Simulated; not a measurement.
# ZrSe2 monolayer (1T) under uniaxial strain along the armchair direction, normal to a, with the width clamped

Aim: how do the optical modes of ZrSe2 monolayer (1T) shift and split under this strain?

Program: an electronic-structure code. Level of theory: DFT PBE, scalar-relativistic, plane waves, PAW; PAW set soft_1. Results are calculated unless marked as measured.

Report form: the programs' logs are mostly left out.

### Step 1. The structure

The cell holds 3 atoms: 1 Zr and 2 Se. Cell: a = 3.750 Å, b = 3.750 Å, c = 29.927 Å, α = 90.0°, β = 90.0°, γ = 120.0°. Vacuum lies along c. The height across the vacuum is the one that the program set for its solve, not the one typed.

### Step 2. A rough relaxation first

The start is far from rest, so a relaxation with loose tolerances brings it close first. The program lengthens the typed cell of 20.0 Å along the normal to 29.9 Å, as its cut-off of the electrostatics needs, and moves no atom.

File input.yaml:

```yaml
crystal:
  lattice:
    - [3.75, 0.0, 0.0]
    - [-1.875, 3.2476, 0.0]
    - [0.0, 0.0, 20.0]
  atoms:
    - { symbol: Zr, position: [0.0, 0.0, 0.5] }
    - { symbol: Se, position: [0.333333, 0.666667, 0.57659] }
    - { symbol: Se, position: [0.666667, 0.333333, 0.42341] }
  periodic: [true, true, false]
kpoints:
  mp_grid: { grid: [6, 6, 1] }
hamiltonian:
  xc: pbe
  pseudopotentials: { kind: paw, paw: { folder: soft_1 } }
scf:
  occupations: { method: gaussian, width: 0.1 }
output:
  forces: true
  stress: true
  eigenvalues: true
relax:
  adjacent_minimum: "off"
  f_tol: 0.05
  max_steps: 80
  cell: { stress_2d_tol: 0.02 }
```

Command:

```console
> dft run input.yaml --threads 4 --pin off --max-ram 16384MiB --backend cpu --events-out ev --progress --plain --runs-dir out
```

Elapsed: 3.9 s, on 4 threads of AMD EPYC 9R45, shared host; peak memory 0.81 GiB; 14 s of CPU time.

Relaxation path:

```csv
step,energy less that of the first step (eV),largest force component (eV/Å),volume (Å³)
1,0.0000,0.7468,364.47
2,0.1161,1.2439,371.59
3,-0.0654,0.0876,374.70
4,-0.0662,0.0078,375.43
5*,-0.0663,0.0079,375.43
```

Relaxation steps marked * repeat the geometry before them on a plane-wave basis chosen anew for their cell, so energy and pressure can jump there. Relaxation step 2 was tried and not accepted.

Forces are held to the 12 operations that the run works with; a distortion that breaks them can't arise in this run.

```csv
cell as run,before,after,change
a (Å),3.750,3.806,+1.5 %
b (Å),3.750,3.806,+1.5 %
```

The atoms that moved most (Å, along periodic axes as changes of fractional coordinates times the final cell, across vacuum about the mean position):

```csv
atom,dx,dy,dz,length
Se2,0.000,0.000,0.047,0.047
Se3,0.000,0.000,-0.047,0.047
```

Final coordinates:

```cif
data_structure
_symmetry_space_group_name_H-M 'P 1'
_symmetry_Int_Tables_number 1
_cell_length_a 3.8060
_cell_length_b 3.8060
_cell_length_c 29.9272
_cell_angle_alpha 90.000
_cell_angle_beta 90.000
_cell_angle_gamma 120.000
_cell_volume 375.43
loop_
_atom_site_label
_atom_site_type_symbol
_atom_site_fract_x
_atom_site_fract_y
_atom_site_fract_z
_atom_site_occupancy
Zr1 Zr 0.00000 0.00000 0.33414 1
Se2 Se 0.33333 0.66667 0.38688 1
Se3 Se 0.66667 0.33333 0.28140 1
```

This step gave:

```
gap on the k-mesh : 0.5140 eV
area per atom     : 4.182 Å²
```

The relaxation ends with a largest force component of 0.0079 eV/Å.

### Step 3. Relaxation

Harmonic phonons are second derivatives at a point where the forces vanish, and they are wanted at zero stress, so atoms and cell are relaxed first.

File input.yaml:

```yaml
crystal:
  lattice:
    - [3.8059910127, 0.0, 0.0]
    - [-1.9029955063, 3.2960849035, 0.0]
    - [0.0, 0.0, 29.9272]
  atoms:
    - { symbol: Zr, position: [0.0, 0.0, 0.3341441899] }
    - { symbol: Se, position: [0.3333333333, 0.6666666667, 0.386883974] }
    - { symbol: Se, position: [0.6666666667, 0.3333333333, 0.2814044058] }
  periodic: [true, true, false]
kpoints:
  mp_grid: { grid: [12, 12, 1] }
hamiltonian:
  xc: pbe
  pseudopotentials: { kind: paw, paw: { folder: soft_1 } }
scf:
  occupations: { method: gaussian, width: 0.02 }
output:
  forces: true
  stress: true
  eigenvalues: true
  write_density: true
  write_potential: true
  elf: true
  volumetric_format: npy
relax:
  adjacent_minimum: "off"
  f_tol: 0.005
  max_steps: 80
  cell: { stress_2d_tol: 0.02 }
```

Wall time 6.1 s (4 threads); peak memory 0.89 GiB.

Step by step:

```csv
step,energy less that of the first step (eV),largest force component (eV/Å),volume (Å³)
1,0.0000,0.0069,375.43
2,-0.0002,0.0247,374.02
3,-0.0002,0.0043,373.96
4*,-0.0002,0.0043,373.96
```

Relaxation steps marked * repeat the geometry before them on a plane-wave basis chosen anew for their cell, so energy and pressure can jump there.

Forces are held to the 12 operations that the run works with; a distortion that breaks them can't arise in this run.

```csv
cell as run,before,after,change
a (Å),3.806,3.799,-0.2 %
b (Å),3.806,3.799,-0.2 %
```

Final coordinates:

```
Zr Se
1.0
     3.79850    0.00000    0.00000
    -1.89925    3.28960    0.00000
     0.00000    0.00000   29.92720
Zr Se
1 2
Direct
  0.00000 0.00000 0.33414
  0.33333 0.66667 0.38701
  0.66667 0.33333 0.28128
```

Numbers from this step:

| Item | Value |
| --- | --- |
| gap on the k-mesh | 0.5025 eV |
| area per atom | 4.165 Å² |

Valence density in the ac plane at fractional y = 0.333, with atoms of Se within 0.2 Å of it. It is the smooth field of the valence electrons, not physical close to the nuclei.

Ten steps, logarithmic in the rise over the least value, from '0' (0 e/Å³) to '9' (19 e/Å³), each cell a mean:
```
00000000000000
00000000000000
00000000000000
00000000000000
00000000000000
00000000000000
00000000000000
00000000000000
00000000000000
00000000000000
00000000000000
00000000000000
00000000000000
00000000000000
12221100000001
12221110000011
11111123566422
10001134899632
00000000000000
00000000000000
00000000000000
00000000000000
00000000000000
00000000000000
```
Columns run along a (3.8 Å), rows up along c (29.9 Å). Atoms in or near the plane, at fractional coordinates: Se at (0.67, 0.28).

Electrostatic potential energy in the ac plane at fractional y = 0.333, with atoms of Se within 0.2 Å of it. With pseudopotentials it is smooth inside the atoms' cores, unlike the true potential.

Values in eV, 24 rows by 14 columns, each cell a mean:
```
  0   0   0   0   0   0   0   0   0   0   0   0   0   0
  0   0   0   0   0   0   0   0   0   0   0   0   0   0
  0   0   0   0   0   0   0   0   0   0   0   0   0   0
  0   0   0   0   0   0   0   0   0   0   0   0   0   0
  0   0   0   0   0   0   0   0   0   0   0   0   0   0
  0   0   0   0   0   0   0   0   0   0   0   0   0   0
  0   0   0   0   0   0   0   0   0   0   0   0   0   0
  0   0   0   0   0   0   0   0   0   0   0   0   0   0
  0   0   0   0   0   0   0   0   0   0   0   0   0   0
  0   0   0   0   0   0   0   0   0   0   0   0   0   0
  0   0   0   0   0   0   0   0   0   0   0   0   0   0
  0   0   0   0   0   0   0   0   0   0   0   0   0   0
  0   0   0   0   0   0   0   0   0   0   0   0   0   0
 -1  -1  -1  -1  -1  -1   0   0   0   0   0   0   0   0
 -5  -6  -8  -7  -6  -4  -2  -1  -1  -1  -1  -1  -2  -3
 -9 -10 -11 -11  -9  -7  -5  -3  -3  -2  -2  -3  -4  -6
 -7  -8  -8  -8  -8  -7  -9  -9  -9  -8  -9 -10  -9  -8
 -3  -2  -1  -2  -2  -5 -10 -11  -8  -6  -6 -11 -11  -8
  0   0   0   0   0   0  -1  -1  -2  -2  -2  -1  -1  -1
  0   0   0   0   0   0   0   0   0   0   0   0   0   0
  0   0   0   0   0   0   0   0   0   0   0   0   0   0
  0   0   0   0   0   0   0   0   0   0   0   0   0   0
  0   0   0   0   0   0   0   0   0   0   0   0   0   0
  0   0   0   0   0   0   0   0   0   0   0   0   0   0
```
Columns run along a (3.8 Å; values clipped at the 3rd and 97th percentile), rows up along c (29.9 Å). Atoms in or near the plane, at fractional coordinates: Se at (0.67, 0.28).

ELF in the ac plane at fractional y = 0.333, with atoms of Se within 0.2 Å of it. It is the smooth field of the valence electrons, not physical close to the nuclei.

Values, 24 rows by 14 columns, each cell a mean:
```
0.00 0.00 0.00 0.00 0.00 0.00 0.00 0.00 0.00 0.00 0.00 0.00 0.00 0.00
0.00 0.00 0.00 0.00 0.00 0.00 0.00 0.00 0.00 0.00 0.00 0.00 0.00 0.00
0.00 0.00 0.00 0.00 0.00 0.00 0.00 0.00 0.00 0.00 0.00 0.00 0.00 0.00
0.00 0.00 0.00 0.00 0.00 0.00 0.00 0.00 0.00 0.00 0.00 0.00 0.00 0.00
0.00 0.00 0.00 0.00 0.00 0.00 0.00 0.00 0.00 0.00 0.00 0.00 0.00 0.00
0.00 0.00 0.00 0.00 0.00 0.00 0.00 0.00 0.00 0.00 0.00 0.00 0.00 0.00
0.00 0.00 0.00 0.00 0.00 0.00 0.00 0.00 0.00 0.00 0.00 0.00 0.00 0.00
0.00 0.00 0.00 0.00 0.00 0.00 0.00 0.00 0.00 0.00 0.00 0.00 0.00 0.00
0.00 0.00 0.00 0.00 0.00 0.00 0.00 0.00 0.00 0.00 0.00 0.00 0.00 0.00
0.00 0.00 0.00 0.00 0.00 0.00 0.00 0.00 0.00 0.00 0.00 0.00 0.00 0.00
0.00 0.00 0.00 0.00 0.00 0.00 0.00 0.00 0.00 0.00 0.00 0.00 0.00 0.00
0.00 0.00 0.00 0.00 0.00 0.00 0.00 0.00 0.00 0.00 0.00 0.00 0.00 0.00
0.01 0.02 0.03 0.03 0.02 0.01 0.00 0.00 0.00 0.00 0.00 0.00 0.00 0.01
0.30 0.39 0.43 0.41 0.34 0.22 0.10 0.04 0.01 0.00 0.01 0.02 0.06 0.15
0.69 0.75 0.77 0.76 0.71 0.58 0.36 0.17 0.06 0.03 0.04 0.10 0.27 0.50
0.27 0.32 0.34 0.32 0.28 0.24 0.20 0.18 0.18 0.18 0.18 0.17 0.18 0.22
0.33 0.18 0.11 0.13 0.26 0.46 0.62 0.67 0.62 0.57 0.59 0.67 0.65 0.54
0.57 0.27 0.10 0.18 0.46 0.71 0.79 0.75 0.59 0.48 0.52 0.70 0.79 0.76
0.15 0.04 0.01 0.02 0.10 0.27 0.45 0.56 0.62 0.64 0.64 0.59 0.50 0.36
0.00 0.00 0.00 0.00 0.00 0.01 0.03 0.05 0.07 0.08 0.07 0.06 0.04 0.02
0.00 0.00 0.00 0.00 0.00 0.00 0.00 0.00 0.00 0.00 0.00 0.00 0.00 0.00
0.00 0.00 0.00 0.00 0.00 0.00 0.00 0.00 0.00 0.00 0.00 0.00 0.00 0.00
0.00 0.00 0.00 0.00 0.00 0.00 0.00 0.00 0.00 0.00 0.00 0.00 0.00 0.00
0.00 0.00 0.00 0.00 0.00 0.00 0.00 0.00 0.00 0.00 0.00 0.00 0.00 0.00
```
Columns run along a (3.8 Å), rows up along c (29.9 Å). Atoms in or near the plane, at fractional coordinates: Se at (0.67, 0.28).

### Step 4. Tight relaxation

Phonons need small forces and stress, so the relaxation is finished with tight tolerances on 12×12×1 k points.

input.yaml, the sections that differ from step 3:

```yaml
crystal:
  lattice:
    - [3.7985019332, 0.0, 0.0]
    - [-1.8992509666, 3.2895991705, 0.0]
    - [0.0, 0.0, 29.9272]
  atoms:
    - { symbol: Zr, position: [0.0, 0.0, 0.3341441899] }
    - { symbol: Se, position: [0.3333333333, 0.6666666667, 0.3870061968] }
    - { symbol: Se, position: [0.6666666667, 0.3333333333, 0.281282183] }
  periodic: [true, true, false]
scf:
  occupations: { method: fixed }
relax:
  adjacent_minimum: "off"
  f_tol: 0.001
  max_steps: 60
  cell: { stress_2d_tol: 0.002 }
# kpoints, hamiltonian, output: as in step 3
```

Elapsed: 7 s, on 4 threads; peak memory 0.88 GiB; 26 s of CPU time.

Little changed from the start: no atom moved by 0.005 Å and no cell edge by 0.1 %.

This step gave:

| Item | Value |
| --- | --- |
| gap on the k-mesh | 0.5026 eV |
| area per atom | 4.166 Å² |

Valence density in the ac plane at fractional y = 0.333, with atoms of Se within 0.2 Å of it. It is the smooth field of the valence electrons, not physical close to the nuclei.

Ten steps, logarithmic in the rise over the least value, from '0' (0 e/Å³) to '9' (19 e/Å³), each cell a mean:
```
00000000000000
00000000000000
00000000000000
00000000000000
00000000000000
00000000000000
00000000000000
00000000000000
00000000000000
00000000000000
00000000000000
00000000000000
00000000000000
00000000000000
12221100000001
12221110000011
11111123566422
10001134899632
00000000000000
00000000000000
00000000000000
00000000000000
00000000000000
00000000000000
```
Columns run along a (3.8 Å), rows up along c (29.9 Å). Atoms in or near the plane, at fractional coordinates: Se at (0.67, 0.28).

ELF in the ac plane at fractional y = 0.333, with atoms of Se within 0.2 Å of it. It is the smooth field of the valence electrons, not physical close to the nuclei.

Values, 24 rows by 14 columns, each cell a mean:
```
0.00 0.00 0.00 0.00 0.00 0.00 0.00 0.00 0.00 0.00 0.00 0.00 0.00 0.00
0.00 0.00 0.00 0.00 0.00 0.00 0.00 0.00 0.00 0.00 0.00 0.00 0.00 0.00
0.00 0.00 0.00 0.00 0.00 0.00 0.00 0.00 0.00 0.00 0.00 0.00 0.00 0.00
0.00 0.00 0.00 0.00 0.00 0.00 0.00 0.00 0.00 0.00 0.00 0.00 0.00 0.00
0.00 0.00 0.00 0.00 0.00 0.00 0.00 0.00 0.00 0.00 0.00 0.00 0.00 0.00
0.00 0.00 0.00 0.00 0.00 0.00 0.00 0.00 0.00 0.00 0.00 0.00 0.00 0.00
0.00 0.00 0.00 0.00 0.00 0.00 0.00 0.00 0.00 0.00 0.00 0.00 0.00 0.00
0.00 0.00 0.00 0.00 0.00 0.00 0.00 0.00 0.00 0.00 0.00 0.00 0.00 0.00
0.00 0.00 0.00 0.00 0.00 0.00 0.00 0.00 0.00 0.00 0.00 0.00 0.00 0.00
0.00 0.00 0.00 0.00 0.00 0.00 0.00 0.00 0.00 0.00 0.00 0.00 0.00 0.00
0.00 0.00 0.00 0.00 0.00 0.00 0.00 0.00 0.00 0.00 0.00 0.00 0.00 0.00
0.00 0.00 0.00 0.00 0.00 0.00 0.00 0.00 0.00 0.00 0.00 0.00 0.00 0.00
0.01 0.02 0.03 0.03 0.02 0.01 0.00 0.00 0.00 0.00 0.00 0.00 0.00 0.01
0.30 0.39 0.43 0.41 0.34 0.22 0.10 0.04 0.01 0.00 0.01 0.02 0.06 0.15
0.69 0.75 0.77 0.76 0.71 0.58 0.36 0.17 0.06 0.03 0.04 0.10 0.27 0.50
0.27 0.32 0.34 0.32 0.28 0.24 0.20 0.18 0.18 0.18 0.18 0.17 0.18 0.22
0.33 0.18 0.11 0.13 0.26 0.46 0.62 0.67 0.62 0.57 0.59 0.67 0.65 0.54
0.57 0.27 0.10 0.18 0.46 0.71 0.79 0.75 0.59 0.48 0.52 0.70 0.79 0.76
0.15 0.04 0.01 0.02 0.10 0.27 0.45 0.56 0.62 0.64 0.64 0.59 0.50 0.36
0.00 0.00 0.00 0.00 0.00 0.01 0.03 0.05 0.07 0.08 0.07 0.06 0.04 0.02
0.00 0.00 0.00 0.00 0.00 0.00 0.00 0.00 0.00 0.00 0.00 0.00 0.00 0.00
0.00 0.00 0.00 0.00 0.00 0.00 0.00 0.00 0.00 0.00 0.00 0.00 0.00 0.00
0.00 0.00 0.00 0.00 0.00 0.00 0.00 0.00 0.00 0.00 0.00 0.00 0.00 0.00
0.00 0.00 0.00 0.00 0.00 0.00 0.00 0.00 0.00 0.00 0.00 0.00 0.00 0.00
```
Columns run along a (3.8 Å), rows up along c (29.9 Å). Atoms in or near the plane, at fractional coordinates: Se at (0.67, 0.28).

Electrostatic potential energy in the ac plane at fractional y = 0.333, with atoms of Se within 0.2 Å of it. With pseudopotentials it is smooth inside the atoms' cores, unlike the true potential.

Ten even steps from '_' (-11 eV) to '@' (0 eV), each cell a mean:
```
@@@@@@@@@@@@@@@@@@@@@@@@@@@@
@@@@@@@@@@@@@@@@@@@@@@@@@@@@
@@@@@@@@@@@@@@@@@@@@@@@@@@@@
@@@@@@@@@@@@@@@@@@@@@@@@@@@@
@@@@@@@@@@@@@@@@@@@@@@@@@@@@
@@@@@@@@@@@@@@@@@@@@@@@@@@@@
@@@@@@@@@@@@@@@@@@@@@@@@@@@@
@@@@@@@@@@@@@@@@@@@@@@@@@@@@
@@@@@@@@@@@@@@@@@@@@@@@@@@@@
@@@@@@@@@@@@@@@@@@@@@@@@@@@@
@@@@@@@@@@@@@@@@@@@@@@@@@@@@
@@@@@@@@@@@@@@@@@@@@@@@@@@@@
@@@@@@@@@@@@@@@@@@@@@@@@@@@@
@@@@@@@@@@@@@@@@@@@@@@@@@@@@
++==----++**%%%%@@@@@@%%%%##
::______..--++####%%####**==
--::::::----::....::::..::--
##%%%%%%##++..__--====____--
@@@@@@@@@@@@@@%%%%%%%%%%@@@@
@@@@@@@@@@@@@@@@@@@@@@@@@@@@
@@@@@@@@@@@@@@@@@@@@@@@@@@@@
@@@@@@@@@@@@@@@@@@@@@@@@@@@@
@@@@@@@@@@@@@@@@@@@@@@@@@@@@
@@@@@@@@@@@@@@@@@@@@@@@@@@@@
```
Columns run along a (3.8 Å; values clipped at the 3rd and 97th percentile), rows up along c (29.9 Å). Atoms in or near the plane, at fractional coordinates: Se at (0.67, 0.28).

The largest force component left is 0.070 meV/Å, within the tolerances set.

### Step 5. Zone-centre response at rest

Phonons follow from the second derivative of the energy, found here by linear response.

The modes at rest are the reference of the series.

input.yaml, the sections that differ from step 4:

```yaml
crystal:
  lattice:
    - [3.7988919932, 0.0, 0.0]
    - [-1.8994459966, 3.2899369724, 0.0]
    - [0.0, 0.0, 29.9272]
  atoms:
    - { symbol: Zr, position: [0.0, 0.0, 0.3341441899] }
    - { symbol: Se, position: [0.3333333333, 0.6666666667, 0.3870153633] }
    - { symbol: Se, position: [0.6666666667, 0.3333333333, 0.2812730165] }
  periodic: [true, true, false]
output:
  eigenvalues: true
phonons:
  method: dfpt
# kpoints, hamiltonian, scf: as in step 4
# relax: removed
```

The job ended after 36 s (4 threads; peak memory 1.9 GiB).

This step gave:

- sum-rule residual before enforcement: 1.17e-4 eV/Å²
- point group: -3m
- highest optical mode at the zone centre (no LO-TO term): 249.0 cm⁻¹
- lowest optical zone-centre mode: 97.19 cm⁻¹

Without the LO-TO term. Patterns of degenerate modes are one choice out of their space. Modes at Γ, with each element's share of the kinetic energy:

```csv
mode,frequency (cm⁻¹),symmetry,Zr %,Se %
1,0.0,acoustic,37,63
2,0.0,acoustic,37,63
3,0.0,acoustic,37,63
4,97.2,Eu,63,37
5,97.2,Eu,63,37
6,139.4,Eg,0,100
7,139.4,Eg,0,100
8,183.3,A1g,0,100
9,249.0,A2u,63,37
```

Displacements in mode 5 (97.2 cm⁻¹), the largest set to 1:
```
Zr1  0.18  1.00  0.00
Se2 -0.10 -0.58  0.00
Se3 -0.10 -0.58  0.00
```

Displacements in mode 9 (249.0 cm⁻¹), the largest set to 1:
```
Zr1  0.00  0.00  1.00
Se2  0.00  0.00 -0.58
Se3  0.00  0.00 -0.58
```

Before it was imposed, the acoustic sum rule was missed by 1.2e-4 eV/Å². Small misses are needed for a sound result but don't prove that mesh and cutoff are converged. The lowest optical mode is real, 97.2 cm⁻¹.

### Step 6. A member of the series: uniaxial strain of +5 % along the armchair direction, normal to a, with the width clamped

The cell takes a uniaxial strain of +5 % along the armchair direction, normal to a, with the width clamped. The cell is held, and the atoms relax in it.

File input.yaml:

```yaml
crystal:
  lattice:
    - [3.7988919932, 0.0, 0.0]
    - [-1.8994459966, 3.4544338209, 0.0]
    - [0.0, 0.0, 29.9272]
  atoms:
    - { symbol: Zr, position: [0.0, 0.0, 0.3341441899] }
    - { symbol: Se, position: [0.3307551082, 0.6615102164, 0.3858585598] }
    - { symbol: Se, position: [0.6692448918, 0.3384897836, 0.28242982] }
  periodic: [true, true, false]
kpoints:
  mp_grid: { grid: [12, 12, 1] }
hamiltonian:
  xc: pbe
  pseudopotentials: { kind: paw, paw: { folder: soft_1 } }
scf:
  occupations: { method: gaussian, width: 0.02 }
output:
  forces: true
  stress: true
  eigenvalues: true
relax:
  adjacent_minimum: "off"
  f_tol: 0.001
  max_steps: 60
```

Run time: 11 s. Hardware: 4 threads; peak memory 0.96 GiB; 42 s of CPU time.

The steps of the relaxation:

```csv
step,energy less that of the first step (eV),largest force component (eV/Å)
1,0.0000,0.0769
2,0.0023,0.1625
3,-0.0007,0.0023
4,-0.0007,0.0004
```

Relaxation step 2 was tried and not accepted.

Forces are held to the 4 operations that the run works with; a distortion that breaks them can't arise in this run.

Final coordinates:

```xyz
3
Lattice="3.7989 0.0000 0.0000 -1.8994 3.4544 0.0000 0.0000 0.0000 29.9272" Properties=species:S:1:pos:R:3
Zr    0.0000    0.0000   10.0000
Se    0.0000    2.2819   11.5389
Se    1.8994    1.1725    8.4611
```

Numbers from this step:

| Item | Value |
| --- | --- |
| gap on the k-mesh | 0.6006 eV |
| area per atom | 4.374 Å² |

The largest force component left is 0.38 meV/Å.

### Step 7. Modes of this member: uniaxial strain of +5 % along the armchair direction, normal to a, with the width clamped

The zone-centre modes follow for uniaxial strain of +5 % along the armchair direction, normal to a, with the width clamped.

input.yaml, the sections that differ from step 6:

```yaml
crystal:
  lattice:
    - [3.7988919932, 0.0, 0.0]
    - [-1.8994459966, 3.4544338209, 0.0]
    - [0.0, 0.0, 29.9272]
  atoms:
    - { symbol: Zr, position: [0.0, 0.0, 0.3341441899] }
    - { symbol: Se, position: [0.3302856843, 0.6605713686, 0.3855658694] }
    - { symbol: Se, position: [0.6697143157, 0.3394286314, 0.2827225104] }
  periodic: [true, true, false]
scf:
  occupations: { method: fixed }
output:
  eigenvalues: true
phonons:
  method: dfpt
# kpoints, hamiltonian: as in step 6
# relax: removed
```

The job ended after 61 s (4 threads; peak memory 1.9 GiB).

Numbers from this step:

```yaml
sum_rule_residual_before_enforcement: 1.08e-4 eV/Å²
point_group: 2/m
highest_optical_mode_at_the_zone_centre_no_lo_to_term: 235.3 cm⁻¹
lowest_optical_zone_centre_mode: 87.29 cm⁻¹
```

Without the LO-TO term. Patterns of degenerate modes are one choice out of their space. Modes at Γ, with each element's share of the kinetic energy:

```csv
mode,frequency (cm⁻¹),symmetry,Zr %,Se %
1,0.0,acoustic,37,63
2,0.0,acoustic,37,63
3,0.0,acoustic,37,63
4,87.3,Bu,63,37
5,92.2,Au,63,37
6,135.9,Ag,0,100
7,140.4,Bg,0,100
8,176.0,Ag,0,100
9,235.3,Bu,63,37
```

The lowest optical mode is real, 87.3 cm⁻¹, and the highest lies at 235.3 cm⁻¹.

For the highest optical mode at the zone centre (no LO-TO term), step 5 gave 249 cm⁻¹; this run, with strain 5 %, gives 235 cm⁻¹ (-6 %).

[end of part 1 of 2]

[Logs are printed without paths, hosts, clocks, repeated set-up lines and the standing remarks that a program may print on its own settings, such as how far it seeks lower states.]

[Hosts, paths, dates, database ids (printed as entryN), source tags and the programs' standing remarks are cut or masked in the printed files.]
